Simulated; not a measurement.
## SnO2 (Pnnm): the G0W0 gap against the k mesh

Wanted: mesh convergence of the gap correction in SnO2 (Pnnm).

Calculated with an electronic-structure code; G0W0 on LDA, plane waves, PAW; PAW set soft_1.

### 1. The structure

The structure is orthorhombic, space group Pnnm (No. 58). The conventional cell has a = 4.788 Å, b = 4.867 Å, c = 3.241 Å, α = 90.00°, β = 90.00°, γ = 90.00°. Sn has 6 O at 2.09 to 2.10 Å nearest. O has 3 Sn at 2.09 to 2.10 Å nearest. Farther neighbours and most contacts between anions are not listed.

Structure file:

```cif
data_structure
_symmetry_space_group_name_H-M 'Pnnm'
_symmetry_Int_Tables_number 58
_cell_length_a 4.7880
_cell_length_b 4.8666
_cell_length_c 3.2409
_cell_angle_alpha 90.000
_cell_angle_beta 90.000
_cell_angle_gamma 90.000
_cell_volume 75.52
loop_
_atom_site_label
_atom_site_type_symbol
_atom_site_symmetry_multiplicity
_atom_site_Wyckoff_symbol
_atom_site_fract_x
_atom_site_fract_y
_atom_site_fract_z
_atom_site_occupancy
Sn1 Sn 2 a 0.50000 0.50000 0.50000 1
O1 O 4 g 0.29185 0.32104 0.00000 1
```

The cell and positions are those that the Materials Project relaxed with its own functionals (PBE, PBE+U or r2SCAN), kept fixed. This is not the form that SnO2 usually takes at ambient conditions.

### 2. The 2×2×2 mesh

G0W0 replaces the xc potential by the self-energy, built once from these orbitals. Only a window of levels is corrected, while the sums run over the empty bands that the input names. This step takes PAW set soft_1 files.

input.yaml

```yaml
crystal:
  lattice:
    - [4.788004, 0.0, 0.0]
    - [0.0, 4.866582, 0.0]
    - [0.0, 0.0, 3.240898]
  atoms:
    - { symbol: Sn, position: [0.5, 0.5, 0.5] }
    - { symbol: Sn, position: [0.0, 0.0, 0.0] }
    - { symbol: O, position: [0.291855, 0.321042, 0.0] }
    - { symbol: O, position: [0.791855, 0.178958, 0.5] }
    - { symbol: O, position: [0.208145, 0.821042, 0.5] }
    - { symbol: O, position: [0.708145, 0.678958, 0.0] }
kpoints:
  mp_grid: { grid: [2, 2, 2] }
hamiltonian:
  xc: lda
  pseudopotentials: { kind: paw, paw: { folder: soft_1 }, xc_functional: pbe }
scf:
  occupations: { method: fixed }
gw:
  n_empty_bands: 171
  ecut_chi: 100
  qp_bands: [v2, c2]
  qp_kpoints: band_edges
  screening: { model: contour_deformation }
```

On the command line:

```console
> dft run input.yaml --threads 2 --pin off --max-ram 92160MiB --backend cuda --events-out ev --progress --plain --runs-dir out --devices 1 --max-vram 13GiB
```

Numbers of over 12 decimals in the logs are rounded to 6 here.

The log of the run:

```text
GPUs: using 1 of 1 available (devices: 1).
Engine: dft, x86_64-unknown-linux-gnu
Pseudopotentials: kind: paw
Pseudopotential: Sn, paw, valence charge 14, recommended cutoff 420 eV (normal), soft_1/Sn.paw
Pseudopotential: O, paw, valence charge 6, recommended cutoff 420 eV (normal), soft_1/O.paw
Functional definition: SPW92
  exchange = slater_x
  correlation = pw_c
device memory: the entry about to start is reckoned to put 0.9 GiB on a device that reports 57.0 GiB free (of which the cap on the GPU budget leaves the run 13.0 GiB)
GPU FFT provider: cuFFT
GPU libraries: cuBLAS 13.8.2, cuFFT 12.4.0, cuSOLVER 12.3.4
Crystal: 6 atoms, lattice volume = 75.517 Å³
Basis set: ecut = 420 eV, 1479 PW (Γ)
Bands: 32, of which v1, the nominal top of the filled ones, is band 26 counted from 1 (25 counted from 0)
Symmetry: 8 space group operations
Space group: Pnnm (ITA 58), of the structure as read, at distance tolerance 4.2e-5 Å
k-points: 8
Non-local potential: Sn, projectors of the file, l = 0: 2, l = 1: 2, l = 2: 2, l = 3: 1
Non-local potential: O, projectors of the file, l = 0: 2, l = 1: 2, l = 2: 1
PAW form: soft (Blöchl's): semilocal exchange-correlation on the pseudo side does not see the compensation charge
PAW frozen core: Sn, regenerated for the run's functional, and the local potential with it (the file was generated under x = pbe(κ = 0.804, μ = 0.219515), c = pbe(β = 0.066725))
PAW frozen core: O, regenerated for the run's functional, and the local potential with it (the file was generated under x = pbe(κ = 0.804, μ = 0.219515), c = pbe(β = 0.066725))
PAW one-centre angular grid: Sn, 590 points (default); XC on 64 Gauss nodes
PAW one-centre angular grid: O, 110 points (default); XC on 64 Gauss nodes
Initial density: superposition of atomic densities (chi_scale 0.1, normalization cell, long waves kept (reshape's long-wave potential 0.00 eV rms))
Initial wavefunctions: pseudopotential atomic-orbital guess
GPU buffer pool allocated for 31104 grid points (all kernels)
GPU transforms: local potential and band sums: pruned to the plane-wave sphere, on 36×36×24
Functional: x = slater, c = lda
SCF iter   1: F=—  HF=-13980.448151 eV  |F-HF|=—  |Δ(HF+E_count)|=         —  Δρ=6.53e-2  dr2=2.40e0  ethr=3.10e-3  ⟨swp⟩=4.1  Hψ=987  notcnv=0  defer=30
preconditioner: auto → Resta (q_TF=auto, 2.564 Å⁻¹)  ε∞=3.5  [insulator: Δε(μ)=1.030 eV  Ē_g=19.374 eV  n_scr=18 (ndim 8)  ℏωp=30.8 eV  f_vac=0.000  ε∞_Penn≈3.5]
SCF iter   2: F=—  HF=-13979.914298 eV  |F-HF|=—  |Δ(HF+E_count)|=   5.34e-1  Δρ=3.32e-2  dr2=4.31e-1  ethr=3.10e-3  ⟨swp⟩=3.0  Hψ=544  notcnv=0  defer=32
SCF iter   3: F=—  HF=-13979.814301 eV  |F-HF|=—  |Δ(HF+E_count)|=   1.00e-1  Δρ=1.04e-2  dr2=7.81e-2  ethr=8.28e-4  ⟨swp⟩=3.0  Hψ=455  notcnv=0  defer=32
SCF iter   4: F=—  HF=-13979.796470 eV  |F-HF|=—  |Δ(HF+E_count)|=   1.78e-2  Δρ=1.98e-3  dr2=2.07e-3  ethr=1.50e-4  ⟨swp⟩=2.0  Hψ=343  notcnv=0  defer=32
SCF iter   5: F=—  HF=-13979.796889 eV  |F-HF|=—  |Δ(HF+E_count)|=   4.18e-4  Δρ=6.01e-4  dr2=1.93e-4  ethr=3.97e-6  ⟨swp⟩=2.9  Hψ=394  notcnv=0  defer=32
SCF iter   6: F=—  HF=-13979.796942 eV  |F-HF|=—  |Δ(HF+E_count)|=   5.36e-5  Δρ=7.14e-5  dr2=2.77e-6  ethr=3.71e-7  ⟨swp⟩=2.1  Hψ=370  notcnv=0  defer=28
SCF iter   7: F=-13979.796943 eV  HF=-13979.796943 eV  |F-HF|=1.74e-8  |Δ(HF+E_count)|=   7.04e-7  Δρ=9.26e-6  dr2=7.32e-8  ethr=1.92e-10  ⟨swp⟩=7.9  Hψ=1106  notcnv=0
SCF 1 converged in 7 iterations: F = -13979.796943 eV  dr2 = 7.32e-8
[...]
device memory: the entry about to start is reckoned to put 1.2 GiB on a device that reports 56.9 GiB free (of which the cap on the GPU budget leaves the run 13.0 GiB)
NSCF: frozen V_eff on 8 k-points
[...]
device memory: the entry about to start is reckoned to put 2.6 GiB on a device that reports 54.9 GiB free (of which the cap on the GPU budget leaves the run 13.0 GiB)
NSCF: frozen V_eff on 8 k-points
G₀W₀ screening: q 1/8
[... further progress lines ...]
SCF converged after 7 iterations
Free energy (F): -13979.796943 eV
Harris-Foulkes:  -13979.796943 eV  (|F-HF|=1.74e-8)
Internal energy: -13979.796943 eV  (E = F + TS)
E sigma→0 (E₀):  -13979.796943 eV
Fermi energy:    8.347469 eV
--- Per-component energies (eV) ---
  E_band       = -167.866357
  E_kinetic    = 1010.175885
  E_local      = -3268.772511  (includes V_loc(G=0)·N_el)
  E_nonlocal   = 516.947998
  E_hartree    = 1467.008023
  E_xc         = -527.666977
  E_vxc        = -520.145406  (∫ρ·V_xc dr)
  E_paw        = -9066.267651  (= ΣΔE_a)
  E_vpaw       = -840.087518  (= ΣTr[D̂ρ^β])
  E_aug_tail   = 0.003898  (compensation charges beyond the density's cutoff)
  E_ewald      = -4112.463075
  E_core_change = 1.237468  (= ΣΔE_core)
  E_smearing   = -0.000000  (= −TS)
  E_closure    = -0.000000  (closes the sum)
  Σ components = -13979.796943   (vs F -13979.796943, Δ=0.00e0)
--- Band table (eV; the first three rows and the last of 8) ---
  k-point 0: bands = [... 22 lower, 7.2314, 7.7176, 7.7209, 8.3475, 8.9829, 13.8270, 14.1642, 14.3111, ... 2 higher]
  k-point 1: bands = [... 22 lower, 6.8743, 6.8743, 7.2917, 7.2917, 13.7916, 13.7916, 17.5008, 17.5008, ... 2 higher]
  k-point 2: bands = [... 22 lower, 7.2678, 7.2678, 7.7826, 7.7826, 12.1940, 12.1940, 15.1712, 15.1712, ... 2 higher]
  k-point 7: bands = [... 22 lower, 7.5077, 7.5077, 7.6857, 7.6857, 12.5629, 12.5629, 16.7371, 16.7371, ... 2 higher]
--- G₀W₀: contour deformation, 7 samples at zero and on the imaginary axis and 1 off it, 8 q-points, 171 empty bands' worth ---
  eigenvalues of the whole cell's RPA ε∞ on this k-mesh (on a slab, of 1 + 4πα/V) = 9.4540, 16.3111, 16.8167; static W/v taken at q = 0 is 0.076678
  bands read: the sum over 197 bands ends inside a degenerate multiplet in 7 slots, whose members it reads at an even weight; the widest, k=1: bands 197 to 198 (counted from 1) at 1/2 each
  gw.qp_kpoints: band_edges: 8 of 8 stored k-points solved, in 1 pass; an edge of the gap read off the rows below is read off those points alone
  `?` marks the rows in doubt; gw_qp.tsv's column doubts and the gw_qp event give each row's grounds
    ik  band        ε_KS         Σx   Σc(E_QP)       V_xc       Z   E_QP_lin       E_QP  E_QP is
     0    25      7.7209   -26.2071     5.3186   -20.7571  0.6750     7.5885     7.5896  root
     0    26      8.3475   -26.2026     5.1556   -20.9029  0.6884     8.2023     8.2034  root
     0    27      8.9829   -14.8908    -3.5261   -19.1291  0.7392     9.7223     9.6951  root
     0    28     13.8270   -12.1892    -5.3036   -18.5939  0.7540    15.0503    14.9281  root ?
     1    25      7.2917   -26.0385     5.8328   -19.9283  0.6575     7.0068     7.0144  root
     1    26      7.2917   -26.0385     5.8328   -19.9283  0.6575     7.0068     7.0144  root
     1    27     13.7916   -15.0040    -4.8681   -21.0882  0.7206    15.1336    15.0077  root ?
     1    28     13.7916   -15.0040    -4.8681   -21.0882  0.7206    15.1336    15.0077  root ?
     2    25      7.7826   -26.2000     5.3453   -20.6956  0.6733     7.6222     7.6236  root
     2    26      7.7826   -26.2000     5.3453   -20.6956  0.6733     7.6222     7.6236  root
     2    27     12.1940   -14.9629    -4.2854   -20.2448  0.7266    13.2652    13.1904  root
     2    28     12.1940   -14.9629    -4.2854   -20.2448  0.7266    13.2652    13.1904  root
     3    25      7.7382   -26.8427     4.9747   -21.7670  0.6898     7.6368     7.6374  root
     3    26      7.7382   -26.8427     4.9747   -21.7670  0.6898     7.6368     7.6374  root
     3    27     13.9874   -15.0339    -4.9237   -21.1845  0.7316    15.3649    15.2142  root ?
     3    28     13.9874   -15.0339    -4.9237   -21.1845  0.7316    15.3649    15.2142  root ?
     4    25      7.9072   -26.2752     5.4772   -20.6153  0.6740     7.7210     7.7246  root
     4    26      7.9072   -26.2752     5.4772   -20.6153  0.6740     7.7210     7.7246  root
     4    27     12.0347   -14.8400    -4.2560   -20.0789  0.7302    13.0886    13.0176  root
[...]
5    27     14.0854   -15.2078    -4.9462   -21.4006  0.7358    15.4942    15.3320  root ?
     5    28     14.0854   -15.2078    -4.9462   -21.4006  0.7358    15.4942    15.3320  root ?
[...]
6    28     12.4962   -14.6942    -4.6449   -20.4071  0.7172    13.6311    13.5643  root
     7    25      7.6857   -26.4089     5.8363   -20.3117  0.6686     7.4199     7.4248  root
     7    26      7.6857   -26.4089     5.8363   -20.3117  0.6686     7.4199     7.4248  root
     7    27     12.5629   -13.5245    -4.5779   -19.1494  0.7397    13.6922    13.6098  root
     7    28     12.5629   -13.5245    -4.5779   -19.1494  0.7397    13.6922    13.6098  root
```

The job ended after 10 s (1 × NVIDIA H100 80GB HBM3 (shared by 6 runs) with 2 threads of AMD EPYC 7R13 (Zen 3), shared host; peak memory 1.1 GiB).

Reading the cycles: dr2 is the Hartree energy of the density residual (eV), the measure of convergence; HF is the Harris–Foulkes estimate of the energy, which meets the free energy F at convergence.

Numbers from this step:

```yaml
bands_summed: 197
rpa_eps_infinity_on_this_mesh_eigenvalues: 9.454, 16.31, 16.82
plane_waves_in_the_screening_matrix: 177
q_points_in_the_mesh: 8
g0w0_gap_on_the_mesh: 1.492 eV
k_of_the_valence_top: 0, 0, 0
k_of_the_conduction_bottom: 0, 0, 0
starting_gap_on_the_mesh: 0.6354 eV
z_at_the_valence_top: 0.6884
z_at_the_conduction_bottom: 0.7392
least_direct_g0w0_gap_on_the_computed_points: 1.492 eV
```

The gap on the mesh goes from 0.64 eV to 1.49 eV, a correction of +0.86 eV. Between the two edge states, bare exchange in place of the xc potential would open the gap by 9.54 eV, and correlation takes back 8.68 eV.

### 3. The 2×2×4 mesh

A second mesh at equal bands and cutoff isolates the sampling error.

Edit input.yaml of step 2 so:

```diff
@@ -13,3 +13,3 @@
 kpoints:
-  mp_grid: { grid: [2, 2, 2] }
+  mp_grid: { grid: [2, 2, 4] }
 hamiltonian:
```

The log of the run:

```text
GPUs: using 1 of 1 available (devices: 1).
[...]
GPU FFT provider: cuFFT
GPU libraries: cuBLAS 13.8.2, cuFFT 12.4.0, cuSOLVER 12.3.4
Crystal: 6 atoms, lattice volume = 75.517 Å³
Basis set: ecut = 420 eV, 1479 PW (Γ)
Bands: 32, of which v1, the nominal top of the filled ones, is band 26 counted from 1 (25 counted from 0)
Symmetry: 8 space group operations
[...]
k-points: 12 of 16
[...]
GPU buffer pool allocated for 31104 grid points (all kernels)
[...]
SCF iter   1: F=—  HF=-13980.907781 eV  |F-HF|=—  |Δ(HF+E_count)|=         —  Δρ=6.36e-2  dr2=2.17e0  ethr=3.10e-3  ⟨swp⟩=4.1  Hψ=1488  notcnv=0  defer=46
[...]
SCF iter   7: F=-13980.313262 eV  HF=-13980.313262 eV  |F-HF|=1.59e-8  |Δ(HF+E_count)|=   5.03e-7  Δρ=9.29e-6  dr2=8.02e-8  ethr=1.92e-10  ⟨swp⟩=8.2  Hψ=1661  notcnv=0
SCF 1 converged in 7 iterations: F = -13980.313262 eV  dr2 = 8.02e-8
[...]
3    25      7.7359   -26.3359     5.3536   -20.7193  0.6777     7.4679     7.4729  root
[...]
3    27     12.1678   -15.1992    -4.0211   -20.2468  0.7290    13.2992    13.1942  root ?
     3    28     12.1678   -15.1992    -4.0211   -20.2468  0.7290    13.2992    13.1942  root ?
[...]
5    27     13.9424   -14.9594    -4.9588   -21.1777  0.7111    15.3717    15.2019  root ?
[...]
9    25      7.5696   -26.4298     5.7602   -20.3124  0.6699     7.2010     7.2123  root
     9    26      7.5696   -26.4298     5.7602   -20.3124  0.6699     7.2010     7.2123  root
     9    27     12.4745   -14.9490    -4.3857   -20.4214  0.7262    13.6851    13.5612  root ?
     9    28     12.4745   -14.9490    -4.3857   -20.4214  0.7262    13.6851    13.5612  root ?
    11    25      7.6388   -26.4724     5.7888   -20.3349  0.6716     7.2802     7.2901  root
    11    26      7.6388   -26.4724     5.7888   -20.3349  0.6716     7.2802     7.2901  root
    11    27     12.5293   -13.4928    -4.5683   -19.1479  0.7357    13.7473    13.6162  root ?
    11    28     12.5293   -13.4928    -4.5683   -19.1479  0.7357    13.7473    13.6162  root ?
[key lines of the parts left out:]
SCF converged after 7 iterations
Free energy (F): -13980.313262 eV
Fermi energy:    8.295415 eV
```

Wall time 8.1 s (1 × NVIDIA H100 80GB HBM3 (shared by 6 runs) with 2 threads); peak memory 1.1 GiB; 9.8 s of CPU time.

Numbers from this step:

```
bands summed                                 : 197
RPA ε∞ on this mesh (eigenvalues)            : 6.342, 9.951, 10.08
plane waves in the screening matrix          : 177
q-points in the mesh                         : 16
G0W0 gap on the mesh                         : 1.639 eV
k of the valence top                         : 0, 0, 0
k of the conduction bottom                   : 0, 0, 0
starting gap on the mesh                     : 0.6743 eV
Z at the valence top                         : 0.6887
Z at the conduction bottom                   : 0.7418
least direct G0W0 gap on the computed points : 1.639 eV
```

Against the run with 2×2×2 mesh, 171 empty bands, screening to 100 eV, PAW set soft_1 files, the gap moves by +0.15 eV, while the start moved by +0.04 eV.

[end of part 1 of 2]

[Paths, hosts, dates, memory and timing lines, banners, echoed tables and standing remarks are left out of the program output.]

[Logs are printed without paths, hosts, clocks, repeated set-up lines and the standing remarks that a program may print on its own settings, such as how far it seeks lower states.]

[Runs of the session that timed out or met a known fault of the program may be left out.]

[Cells called generated may have been cut or substituted from an entry of the Crystallography Open Database or the Materials Project.]

[Hosts, paths, dates, database ids (printed as entryN), source tags and the programs' standing remarks are cut or masked in the printed files.]
